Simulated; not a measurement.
# Calculated records

**Stack of NbSi2As4 under arsenene, shifted by a third of the diagonal in a perpendicular field**

The cell holds 9 atoms: 6 As, 2 Si and 1 Nb. Its edges and angles: a = 3.611 Å, b = 3.611 Å, c = 33.031 Å, α = 90.0°, β = 90.0°, γ = 120.0°. Regions: layer 1: NbSi2As4, 7 atoms (4 As, 2 Si and 1 Nb); layer 2: arsenene, 2 atoms (2 As). Vacuum lies along c.

* method: plane-wave DFT, PBE-D3(BJ), built-in PAW (and 2 further levels or steps)
* program: unnamed code
* settings of one run: cutoff 420 eV, 18×18×1 k-mesh, smearing width 0.05 eV, 2 layers, stack of NbSi2As4 under arsenene, shifted by a third of the diagonal, PAW set soft 2
* cost: 11 runs, 15 min in all on 4 threads of AMD EPYC 7R13 (Zen 3), shared host (the runs of this entry)
* notes: The program’s warnings: xc potential rough in thin density. There is no gap over 0.03 eV, with or without the field. The first relaxation ran with spin and lost its moment, and the later runs have none; other magnetic states were not tried. Spin-orbit coupling is left out. The outer anions sit over the metal atoms, one of several polytypes of such layers and not the lowest for every compound.
* gap without field: none
* work function, upper face: 4.76 eV
* step between the vacuum levels: -0.252 eV
* equivalent conductor thickness, atoms held: 16.8 Å
* equivalent conductor thickness, atoms relaxed: 16.8 Å

The induced dipole equals that of a perfect conductor 16.75 Å thick, while the outer atoms lie 15.03 Å apart. The two faces differ: the vacuum level above lies 0.25 eV lower than the one below.

[Hosts, paths, dates, database ids (printed as entryN), source tags and the programs' standing remarks are cut or masked in the printed files.]

[Maps of the electrostatic potential energy from the program leave out the sawtooth potential of an applied field or a dipole correction, so their vacuum need not be flat; planar profiles and work functions include it.]
